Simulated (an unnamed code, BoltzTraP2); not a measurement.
**Band extrema and thermoelectric coefficients of Cu3TeF (invented, antiperovskite type)**

Aim: where do the bands of Cu3TeF (invented, antiperovskite type) have their extrema, how heavy are electrons and holes, and what Seebeck coefficient follows?

Calculated with the unnamed code; DFT PBEsol, scalar-relativistic, plane waves, PAW.

## Step 1: Starting point

The structure is cubic, space group Pm-3m (No. 221). Conventional cell: a = 5.960 Å, b = 5.960 Å, c = 5.960 Å, α = 90.00°, β = 90.00°, γ = 90.00°. Nearest to F lie 12 Cu at 4.21 Å. Nearest to Te lie 6 Cu at 2.98 Å. Cu has 2 Te at 2.98 Å nearest. Farther neighbours and most contacts between anions are not listed.

## Step 2: A first look on a coarse mesh

A coarse mesh with broad smearing shows cheaply whether there is a gap and how far the cell is from rest. The later settings follow from it.

File input.yaml:

```yaml
crystal:
  lattice:
    - [5.96, 0.0, 0.0]
    - [0.0, 5.96, 0.0]
    - [0.0, 0.0, 5.96]
  atoms:
    - { symbol: F, position: [0.0, 0.0, 0.0] }
    - { symbol: Te, position: [0.5, 0.5, 0.5] }
    - { symbol: Cu, position: [0.5, 0.5, 0.0] }
    - { symbol: Cu, position: [0.5, 0.0, 0.5] }
    - { symbol: Cu, position: [0.0, 0.5, 0.5] }
kpoints:
  mp_grid: { grid: [4, 4, 4] }
hamiltonian:
  xc: pbesol
scf:
  occupations: { method: gaussian, width: 0.1 }
output:
  forces: true
  stress: true
  eigenvalues: true
```

Command:

```bash
$ dft run input.yaml --threads 4 --pin off --max-ram 9216MiB --backend cpu --events-out ev --progress --plain --runs-dir out
```

Numbers of over 12 decimals in the logs are rounded to 6 here.

Output:

```text
Engine: dft, x86_64-unknown-linux-gnu
Pseudopotentials: kind: paw
Pseudopotential: F, paw, valence charge 7, recommended cutoff 420 eV (normal), F.paw
Pseudopotential: Te, paw, valence charge 16, recommended cutoff 420 eV (normal), Te.paw
Pseudopotential: Cu, paw, valence charge 19, recommended cutoff 420 eV (normal), Cu.paw
Functional definition: PBEsol
  exchange = pbesol_x
  correlation = pbesol_c
Crystal: 5 atoms, lattice volume = 211.709 Å³
Basis set: ecut = 420 eV, 4139 PW (Γ), exchange–correlation on 80×80×80 points (8 copies of the dense FFT grid, shifted against one another)
Bands: 48, of which v1, the nominal top of the filled ones, is band 40 counted from 1 (39 counted from 0)
Symmetry: 48 space group operations
Space group: Pm-3m (ITA 221), of the structure as read, at distance tolerance 6.0e-5 Å
k-points: 10 of 64
Non-local potential: F, projectors of the file, l = 0: 2, l = 1: 2, l = 2: 1
Non-local potential: Te, projectors of the file, l = 0: 2, l = 1: 2, l = 2: 2, l = 3: 2
Non-local potential: Cu, projectors of the file, l = 0: 3, l = 1: 2, l = 2: 3, l = 3: 1
PAW form: soft (Blöchl's): semilocal exchange-correlation on the pseudo side does not see the compensation charge
PAW frozen core: F, regenerated for the run's functional, and the local potential with it (the file was generated under x = pbe(κ = 0.804, μ = 0.219515), c = pbe(β = 0.066725))
PAW frozen core: Te, regenerated for the run's functional, and the local potential with it (the file was generated under x = pbe(κ = 0.804, μ = 0.219515), c = pbe(β = 0.066725))
PAW frozen core: Cu, regenerated for the run's functional, and the local potential with it (the file was generated under x = pbe(κ = 0.804, μ = 0.219515), c = pbe(β = 0.066725))
PAW one-centre angular grid: F, 110 points (default); XC on 64 Gauss nodes
PAW one-centre angular grid: Te, 590 points (default); XC on 64 Gauss nodes
PAW one-centre angular grid: Cu, 590 points (default); XC on 64 Gauss nodes
Initial density: superposition of atomic densities (neutral atoms: chi_scale 0, normalization atom), corrected by the library's trained network
Initial wavefunctions: pseudopotential atomic-orbital guess
Functional: x = pbesol(κ = 0.804, μ = 0.123457), c = pbesol(β = 0.046)
SCF iter   1: F=—  HF=-27459.602928 eV  |F-HF|=—  |Δ(HF+E_count)|=         —  Δρ=4.66e-3  dr2=4.66e-2  ethr=1.77e-3  ⟨swp⟩=7.8  Hψ=1937  notcnv=0
preconditioner: auto → Resta (q_TF=auto, 2.320 Å⁻¹)  ε∞=9.5  [insulator: Δε(μ)=0.377 eV  Ē_g=5.926 eV  σ=0.100 eV  W_gap=0.87  n_scr=32 (ndim 8)  ℏωp=17.3 eV  f_vac=0.420  D(μ)=1.18/eV (n_scr^D=0)  ε∞_Penn≈9.5]
SCF iter   2: F=—  HF=-27459.605860 eV  |F-HF|=—  |Δ(HF+E_count)|=   2.93e-3  Δρ=5.62e-3  dr2=4.54e-2  ethr=5.83e-5  ⟨swp⟩=2.4  Hψ=899  notcnv=0  defer=5
SCF iter   3: F=—  HF=-27459.600523 eV  |F-HF|=—  |Δ(HF+E_count)|=   5.34e-3  Δρ=1.86e-3  dr2=1.83e-2  ethr=5.68e-5  ⟨swp⟩=2.0  Hψ=689  notcnv=0  defer=5
SCF iter   4: F=—  HF=-27459.601277 eV  |F-HF|=—  |Δ(HF+E_count)|=   7.54e-4  Δρ=1.64e-3  dr2=4.48e-3  ethr=2.28e-5  ⟨swp⟩=2.0  Hψ=568  notcnv=0  defer=1
automatic band count: iteration 4 solves 46 bands in place of 48: the levels show a gap, and the empty bands left out lie too high to hold charge; the band table lists the bands solved (type scf.n_extra_bands for more)
SCF iter   5: F=—  HF=-27459.602387 eV  |F-HF|=—  |Δ(HF+E_count)|=   1.11e-3  Δρ=3.61e-4  dr2=5.94e-4  ethr=5.61e-6  ⟨swp⟩=2.0  Hψ=679  notcnv=0  defer=4
SCF iter   6: F=—  HF=-27459.603137 eV  |F-HF|=—  |Δ(HF+E_count)|=   7.50e-4  Δρ=1.41e-4  dr2=8.46e-5  ethr=7.43e-7  ⟨swp⟩=2.0  Hψ=680  notcnv=0  defer=4
SCF iter   7: F=—  HF=-27459.603317 eV  |F-HF|=—  |Δ(HF+E_count)|=   1.80e-4  Δρ=8.36e-5  dr2=1.98e-5  ethr=1.06e-7  ⟨swp⟩=2.0  Hψ=680  notcnv=0  defer=4
SCF iter   8: F=—  HF=-27459.603332 eV  |F-HF|=—  |Δ(HF+E_count)|=   1.48e-5  Δρ=2.11e-5  dr2=1.19e-6  ethr=2.47e-8  ⟨swp⟩=2.0  Hψ=660  notcnv=0  defer=4
SCF iter   9: F=—  HF=-27459.603333 eV  |F-HF|=—  |Δ(HF+E_count)|=   1.32e-6  Δρ=6.44e-6  dr2=1.82e-7  ethr=1.48e-9  ⟨swp⟩=2.0  Hψ=661  notcnv=0  defer=4
SCF iter  10: F=-27459.603333 eV  HF=-27459.603333 eV  |F-HF|=6.92e-8  |Δ(HF+E_count)|=   3.18e-7  Δρ=4.02e-6  dr2=3.74e-8  ethr=1.25e-10  ⟨swp⟩=8.7  Hψ=1849  notcnv=0
SCF 1 converged in 10 iterations: F = -27459.603333 eV  dr2 = 3.74e-8
  greatest PAW one-centre occupation: 1.000 electrons in one spin orbital (limit 2), on the Cu atom at site 3 (counted from 0), in its partial waves of l = 1
SCF converged after 10 iterations
Free energy (F): -27459.603333 eV
Harris-Foulkes:  -27459.603333 eV  (|F-HF|=6.92e-8)
Internal energy: -27459.597177 eV  (E = F + TS)
E sigma→0 (E₀):  -27459.600255 eV
Entropy (-TS):   -0.006156 eV (-1.231 meV/atom)
Fermi energy:    0.691872 eV
--- Per-component energies (eV) ---
  E_band       = -2309.416795
  E_kinetic    = 1276.108042
  E_local      = -22455.379420  (includes V_loc(G=0)·N_el)
  E_nonlocal   = 1011.872817
  E_hartree    = 10146.632010
  E_xc         = -447.385392
  E_vxc        = -522.559734  (∫ρ·V_xc dr)
  E_paw        = -9720.932266  (= ΣΔE_a)
  E_vpaw       = -1912.755077  (= ΣTr[D̂ρ^β])
  E_aug_tail   = 0.002627  (compensation charges beyond the density's cutoff)
  E_ewald      = -7271.551460
  E_core_change = 1.035864  (= ΣΔE_core)
  E_smearing   = -0.006156  (= −TS)
  E_closure    = -0.000000  (closes the sum)
  Σ components = -27459.603333   (vs F -27459.603333, Δ=0.00e0)
--- Forces (eV/Å), atoms counted from 1 ---
  atom   1  F     -0.00000000     0.00000000    -0.00000000
  atom   2  Te     0.00000000    -0.00000000     0.00000000
  atom   3  Cu    -0.00000000    -0.00000000    -0.00000000
  atom   4  Cu    -0.00000000    -0.00000000     0.00000000
  atom   5  Cu     0.00000000     0.00000000     0.00000000
  max |Σ_I F_I| component: 1.71e-28 eV/Å
--- Stress (GPa, compression-positive) ---
       -6.799480      -0.000000       0.000000
        0.000000      -6.799480       0.000000
        0.000000       0.000000      -6.799480
  P = ⅓ Tr σ = -6.7995 GPa (-67.995 kbar)
--- Band table (eV; the first three rows and the last of 10) ---
  k-point 0: bands = [... 36 lower, -0.2722, 0.5059, 0.5059, 0.5059, 0.5383, 1.2678, 1.2678, 6.1837, ... 2 higher]
  k-point 1: bands = [... 36 lower, -0.2848, 0.3503, 0.5090, 0.5090, 0.9474, 1.2960, 2.2445, 5.6715, ... 2 higher]
  k-point 2: bands = [... 36 lower, -0.2450, 0.2621, 0.5108, 0.5108, 1.0716, 1.3260, 3.9066, 5.2414, ... 2 higher]
  k-point 9: bands = [... 36 lower, -0.0107, 0.4427, 0.4427, 0.4427, 3.6326, 3.6326, 3.6326, 4.2068, ... 2 higher]
```

Run time: 1.4 s. Hardware: 4 threads of Intel Xeon Platinum 8488C (Sapphire Rapids), shared host; peak memory 0.63 GiB.

The column dr2 measures how far the density is from self-consistency, as an energy; F and HF (Harris–Foulkes) agree once it is small.

This step gave:

* free energy: -27459.6033 eV
* energy at zero smearing: -27459.6003 eV
* smearing term TS: 0.006156 eV
* pressure: -6.799 GPa
* energy per atom: -5491.9201 eV
* volume per atom: 42.34 Å³
* gap on the ground-state mesh: 0 eV

The cell starts stretched (-6.8 GPa), and the mesh shows no gap.

## Step 3: Relaxation, smearing width 0.1 eV

Gaps and masses hang on the geometry, which is therefore relaxed at this level first.

Changes to input.yaml since step 2:

```diff
@@ -12,3 +12,3 @@
 kpoints:
-  mp_grid: { grid: [4, 4, 4] }
+  mp_grid: { grid: [6, 6, 6] }
 hamiltonian:
@@ -21 +21,10 @@
   eigenvalues: true
+  write_density: true
+  write_potential: true
+  elf: true
+  volumetric_format: npy
+relax:
+  adjacent_minimum: "off"
+  f_tol: 0.005
+  max_steps: 80
+  cell: { stress_tol: 0.05 }
```

Output:

```text
[...]
Crystal: 5 atoms, lattice volume = 211.709 Å³
Basis set: ecut = 420 eV, 4139 PW (Γ), exchange–correlation on 80×80×80 points (8 copies of the dense FFT grid, shifted against one another)
Bands: 48, of which v1, the nominal top of the filled ones, is band 40 counted from 1 (39 counted from 0)
Symmetry: 48 space group operations
[...]
k-points: 20 of 216
[...]
SCF iter   1: F=—  HF=-27459.594607 eV  |F-HF|=—  |Δ(HF+E_count)|=         —  Δρ=4.96e-3  dr2=7.87e-2  ethr=1.77e-3  ⟨swp⟩=8.0  Hψ=3881  notcnv=0  defer=1
[...]
SCF iter   9: F=-27459.592191 eV  HF=-27459.592191 eV  |F-HF|=4.98e-10  |Δ(HF+E_count)|=   1.78e-8  Δρ=4.29e-7  dr2=1.08e-9  ethr=2.32e-11  ⟨swp⟩=6.0  Hψ=5313  notcnv=0
SCF 1 converged in 9 iterations: F = -27459.592191 eV  dr2 = 1.08e-9
[...]
relax step   1: F+E_penalty+E_count = -27459.59219081 eV  Δ(F+E_penalty+E_count) = +0.000e0 eV  max|allowed force component| = 9.803e-29 eV/Å  Δτ_max = 0.0000 Å  P = -6.819 GPa  Ω = 211.709 Å³  (9 SCF iters, dr2 threshold 1.00e-7 eV, accepted)
Crystal: 5 atoms, lattice volume = 182.231 Å³
Basis set: ecut = 420 eV, 3575 PW (Γ), exchange–correlation on 80×80×80 points (8 copies of the dense FFT grid, shifted against one another)
[...]
SCF iter   1: F=—  HF=-27461.216113 eV  |F-HF|=—  |Δ(HF+E_count)|=         —  Δρ=4.64e-2  dr2=5.86e0  ethr=3.10e-3  ⟨swp⟩=7.3  Hψ=3281  notcnv=0  defer=5
[...]
SCF iter   9: F=-27460.946002 eV  HF=-27460.946002 eV  |F-HF|=2.94e-9  |Δ(HF+E_count)|=   1.29e-7  Δρ=1.28e-5  dr2=3.26e-7  ethr=6.25e-10  ⟨swp⟩=13.3  Hψ=6909  notcnv=0
SCF 2 converged in 9 iterations: F = -27460.946002 eV  dr2 = 3.26e-7
[...]
relax step   2: F+E_penalty+E_count = -27460.94600220 eV  Δ(F+E_penalty+E_count) = -1.354e0 eV  max|allowed force component| = 6.740e-29 eV/Å  Δτ_max = 0.0000 Å  P = -7.673 GPa  Ω = 182.231 Å³  energy of the carried Pulay correction = +1.844e-2 eV  (9 SCF iters, dr2 threshold 5.00e-7 eV, accepted)
Crystal: 5 atoms, lattice volume = 155.625 Å³
Basis set: ecut = 420 eV, 2969 PW (Γ), exchange–correlation on 80×80×80 points (8 copies of the dense FFT grid, shifted against one another)
SCF iter   1: F=—  HF=-27462.502888 eV  |F-HF|=—  |Δ(HF+E_count)|=         —  Δρ=3.71e-2  dr2=2.92e0  ethr=3.10e-3  ⟨swp⟩=7.5  Hψ=3725  notcnv=0  defer=5
[...]
SCF iter  10: F=-27462.275126 eV  HF=-27462.275126 eV  |F-HF|=1.77e-8  |Δ(HF+E_count)|=   1.42e-7  Δρ=4.81e-6  dr2=5.01e-8  ethr=6.25e-10  ⟨swp⟩=13.4  Hψ=6819  notcnv=0
SCF 3 converged in 10 iterations: F = -27462.275126 eV  dr2 = 5.01e-8
[...]
relax step   3: F+E_penalty+E_count = -27462.27512612 eV  Δ(F+E_penalty+E_count) = -1.329e0 eV  max|allowed force component| = 1.260e-29 eV/Å  Δτ_max = 0.0000 Å  P = -7.935 GPa  Ω = 155.625 Å³  energy of the carried Pulay correction = +3.764e-2 eV  (10 SCF iters, dr2 threshold 5.00e-7 eV, accepted)
[...]
relax step   4: F+E_penalty+E_count = -27463.40175201 eV  Δ(F+E_penalty+E_count) = -1.127e0 eV  max|allowed force component| = 5.838e-29 eV/Å  Δτ_max = 0.0000 Å  P = -6.452 GPa  Ω = 131.744 Å³  energy of the carried Pulay correction = +5.741e-2 eV  (11 SCF iters, dr2 threshold 5.00e-7 eV, accepted)
[...]
relax step   5: F+E_penalty+E_count = -27463.97811891 eV  Δ(F+E_penalty+E_count) = -5.764e-1 eV  max|allowed force component| = 3.200e-29 eV/Å  Δτ_max = 0.0000 Å  P = -0.799 GPa  Ω = 110.440 Å³  energy of the carried Pulay correction = +7.746e-2 eV  (10 SCF iters, dr2 threshold 5.00e-7 eV, accepted)
[...]
relax step   6: F+E_penalty+E_count = -27463.98389509 eV  Δ(F+E_penalty+E_count) = -5.776e-3 eV  max|allowed force component| = 1.368e-28 eV/Å  Δτ_max = 0.0000 Å  P = +0.398 GPa  Ω = 107.975 Å³  energy of the carried Pulay correction = +7.994e-2 eV  (8 SCF iters, dr2 threshold 5.00e-7 eV, accepted)
[...]
relax step   7: F+E_penalty+E_count = -27463.98404204 eV  Δ(F+E_penalty+E_count) = -1.469e-4 eV  max|allowed force component| = 1.730e-29 eV/Å  Δτ_max = 0.0000 Å  P = -0.011 GPa  Ω = 108.783 Å³  energy of the carried Pulay correction = +7.912e-2 eV  (7 SCF iters, dr2 threshold 3.96e-7 eV, accepted)
[...]
relax step   8: F+E_penalty+E_count = -27463.96786362 eV  Δ(F+E_penalty+E_count) = +1.618e-2 eV  max|allowed force component| = 4.462e-29 eV/Å  Δτ_max = 0.0000 Å  P = -0.172 GPa  Ω = 108.783 Å³  stress off target by 1.72e-1 GPa  SCF on the basis re-selected at this cell (its energy is not comparable with the rows above)  (10 SCF iters)
[...]
relax step   9: F+E_penalty+E_count = -27463.96840673 eV  Δ(F+E_penalty+E_count) = -5.431e-4 eV  max|allowed force component| = 3.907e-29 eV/Å  Δτ_max = 0.0000 Å  P = +0.002 GPa  Ω = 108.442 Å³  energy of the carried Pulay correction = +3.623e-4 eV  (7 SCF iters, dr2 threshold 7.38e-8 eV, accepted)
[...]
SCF iter   1: F=—  HF=-27463.968057 eV  |F-HF|=—  |Δ(HF+E_count)|=         —  Δρ=1.43e-5  dr2=4.48e-8  ethr=5.75e-7  ⟨swp⟩=3.0  Hψ=6178  notcnv=0
eigensolver tolerance schedule: the retry pair's looser diagonalisation over-reported the residual by 10270.93 of it (diagonalisation noise at an unbounded share of the residual, at the tolerance the schedule requests for it); recorded, not acted on — ethr = c·dr2/N_el stays at c = 1.0e-1
[...]
SCF iter   2: F=—  HF=-27463.968107 eV  |F-HF|=—  |Δ(HF+E_count)|=   4.98e-5  Δρ=9.69e-6  dr2=5.59e-8  ethr=5.60e-11  ⟨swp⟩=3.4  Hψ=2294  notcnv=0
[...]
SCF iter   7: F=-27463.968107 eV  HF=-27463.968107 eV  |F-HF|=3.64e-12  |Δ(HF+E_count)|=  1.13e-10  Δρ=2.70e-7  dr2=4.85e-11  ethr=1.00e-12  ⟨swp⟩=5.5  Hψ=4812  notcnv=0
SCF 10 converged in 7 iterations: F = -27463.968107 eV  dr2 = 4.85e-11
relax step  10: F+E_penalty+E_count = -27463.96810725 eV  Δ(F+E_penalty+E_count) = +2.995e-4 eV  max|allowed force component| = 1.996e-29 eV/Å  Δτ_max = 0.0000 Å  P = -0.002 GPa  Ω = 108.442 Å³  stress off target by 1.53e-3 GPa  SCF on the basis re-selected at this cell (its energy is not comparable with the rows above)  (7 SCF iters)
[...]
SCF converged after 7 iterations
Free energy (F): -27463.968107 eV
[...]
Internal energy: -27463.968107 eV  (E = F + TS)
E sigma→0 (E₀):  -27463.968107 eV
Fermi energy:    6.941797 eV
[...]
--- Stress (GPa, compression-positive) ---
       -0.001531      -0.000000      -0.000000
       -0.000000      -0.001531      -0.000000
       -0.000000      -0.000000      -0.001531
  P = ⅓ Tr σ = -0.0015 GPa (-0.015 kbar)
--- Band table (eV; the first three rows and the last of 20) ---
  k-point 0: bands = [... 36 lower, 4.9871, 5.4542, 5.4542, 5.4542, 7.9495, 7.9495, 8.2017, 13.7297, ... 4 higher]
  k-point 1: bands = [... 36 lower, 4.9644, 5.4678, 5.4833, 5.4833, 8.0002, 8.1270, 8.9781, 12.9233, ... 4 higher]
  k-point 2: bands = [... 36 lower, 4.9456, 5.4885, 5.5220, 5.5220, 8.1180, 8.2868, 11.0235, 11.9299, ... 4 higher]
  k-point 19: bands = [... 36 lower, 5.0029, 5.6455, 5.6455, 5.6455, 8.8431, 8.8431, 8.8431, 14.0197, ... 4 higher]
--- Relaxed structure (8 steps of the walk, 8 accepted, 2 SCFs on fresh bases) ---
  F+E_penalty+E_count = -27463.96810725 eV   max|allowed force component| = 1.996e-29 eV/Å   (the final SCF, on the basis selected at the relaxed cell)
  cell:  # Å, volume = 108.4418 Å³
    - [4.768688, 0, 0]
    - [0, 4.768688, 0]
    - [0, 0, 4.768688]
  atoms:
    - { symbol: F, position: [0, 0, 0] }
    - { symbol: Te, position: [0.5, 0.5, 0.5] }
    - { symbol: Cu, position: [0.5, 0.5, 0] }
    - { symbol: Cu, position: [0.5, 0, 0.5] }
    - { symbol: Cu, position: [0, 0.5, 0.5] }
```

The job ended after 26 s (4 threads; peak memory 0.72 GiB; 95 s of CPU time).

Step by step:

```
step  energy less that of the first step (eV)  largest force component (eV/Å)  pressure (GPa)  volume (Å³)
   1                                   0.0000                          0.0000           -6.82       211.71
   2                                  -1.3538                          0.0000           -7.67       182.23
   3                                  -2.6829                          0.0000           -7.94       155.63
   4                                  -3.8096                          0.0000           -6.45       131.74
   5                                  -4.3859                          0.0000           -0.80       110.44
   6                                  -4.3917                          0.0000            0.40       107.98
   7                                  -4.3919                          0.0000           -0.01       108.78
  8*                                  -4.3757                          0.0000           -0.17       108.78
   9                                  -4.3762                          0.0000            0.00       108.44
 10*                                  -4.3759                          0.0000            0.00       108.44
```

Relaxation steps marked * repeat the geometry before them on a plane-wave basis chosen anew for their cell, so energy and pressure can jump there.

The run keeps the 48 symmetry operations that it works with, so distortions that break them were not tested.

```
     cell as run  before  after   change
           a (Å)   5.960  4.769  -20.0 %
           b (Å)   5.960  4.769  -20.0 %
           c (Å)   5.960  4.769  -20.0 %
volume (Å³/atom)   42.34  21.69  -48.8 %
```

Numbers from this step:

* free energy: -27463.9681 eV
* pressure: -0.001531 GPa
* energy per atom: -5492.7936 eV
* volume per atom: 21.69 Å³
* VBM k: 0, -0.5, -0.5
* CBM k: 0, 0, 0
* gap on the ground-state mesh: 2.021 eV
* direct gap on the ground-state mesh: 2.041 eV

Electrostatic potential energy in the ac plane at fractional y = 0.500, with atoms of Te and Cu within 0.2 Å of it. With pseudopotentials it is smooth inside the atoms' cores, unlike the true potential.

Values in eV, 14 rows by 14 columns, each cell a mean:
```
 12  11  11   8   0 -25 -44 -46 -39 -14   6  10  11  12
 11  11  10   9   5  -8 -26 -31 -19  -1   7  10  11  11
 10  10  10   9   7   3  -3  -6  -1   5   8  10  10  10
  5   6   8   8   6   1  -5  -6  -2   3   7   8   7   6
-18  -9   2   5   0 -10 -10  -7 -11  -7   3   5  -1 -14
-42 -32 -10   2  -8  -6  21  29  10 -11  -2  -1 -19 -39
-46 -43 -20  -1 -12   6  36  36  29  -7  -6  -6 -31 -46
-46 -39 -15   0 -10   0  32  36  21 -10  -5  -3 -26 -44
-30 -19  -2   4  -4 -11   0   6  -6 -10   1   3  -8 -25
 -2   2   6   7   4  -4 -10 -12  -8   0   6   7   5   0
  8   9   9   9   7   4   0  -1   2   5   8   9   9   8
 11  11  10   9   6  -2 -15 -20 -10   2   8  10  10  11
 12  11  11   9   2 -19 -39 -43 -32  -9   6  10  11  11
 12  12  11   8  -2 -30 -46 -46 -42 -18   5  10  11  12
```
Columns run along a (4.8 Å; values clipped at the 3rd and 97th percentile), rows up along c (4.8 Å). Atoms in or near the plane, at fractional coordinates: Te at (0.50, 0.50), Cu at (0.50, 0.00), Cu at (0.00, 0.50).

ELF in the ac plane at fractional y = 0.500, with atoms of Te and Cu within 0.2 Å of it. It is the smooth field of the valence electrons, not physical close to the nuclei.

Ten even steps from '_' (0.02) to '@' (0.86), each cell a mean:
```
______....::++##==::..______
______......::::::......____
____..::::::::::::::::....__
......--++****++**++==::....
::....==**++====++++++::..::
++--..==**==..__::++**::::==
@@++::==++::__..__==++::::##
##==::==++--____..==**::::++
--::..==**++--::==++**::..::
......--****++++****++::....
......::--==========--::....
______......::::........____
______....::==++--....______
______....--##@@++::..______
```
Columns run along a (4.8 Å), rows up along c (4.8 Å). Atoms in or near the plane, at fractional coordinates: Te at (0.50, 0.50), Cu at (0.50, 0.00), Cu at (0.00, 0.50).

Valence density in the ac plane at fractional y = 0.500, with atoms of Te and Cu within 0.2 Å of it. It is the smooth field of the valence electrons, not physical close to the nuclei.

Values in e/Å³, 14 rows by 14 columns, each cell a mean:
```
 0  0  0  0  0  3 18 30 10  1  0  0  0  0
 0  0  0  0  0  1  3  5  2  1  0  0  0  0
 0  0  0  0  0  0  1  1  0  0  0  0  0  0
 0  0  0  0  0  0  1  1  1  0  0  0  0  0
 2  1  0  0  0  1  2  2  1  1  0  0  1  1
17  6  1  0  1  2  6  8  4  1  1  0  2 10
53 16  2  1  1  4 12 16  8  2  1  1  5 30
31 10  1  0  1  3  9 12  6  2  1  1  3 18
 5  2  1  0  0  1  3  4  2  1  0  0  1  3
 1  0  0  0  0  0  1  1  1  0  0  0  0  0
 0  0  0  0  0  0  0  1  0  0  0  0  0  0
 0  0  0  0  0  1  1  2  1  0  0  0  0  0
 0  0  0  0  0  2 10 16  6  1  0  0  0  0
 0  0  0  0  1  5 31 53 17  2  0  0  0  0
```
Columns run along a (4.8 Å), rows up along c (4.8 Å). Atoms in or near the plane, at fractional coordinates: Te at (0.50, 0.50), Cu at (0.50, 0.00), Cu at (0.00, 0.50).

(Part 1 of 4 ends here.)

[Launcher and loader lines and one remark on files are left out of these logs.]

[Logs are printed without paths, hosts, clocks, repeated set-up lines and the standing remarks that a program may print on its own settings, such as how far it seeks lower states.]

[Hosts, paths, dates, database ids (printed as entryN), source tags and the programs' standing remarks are cut or masked in the printed files.]
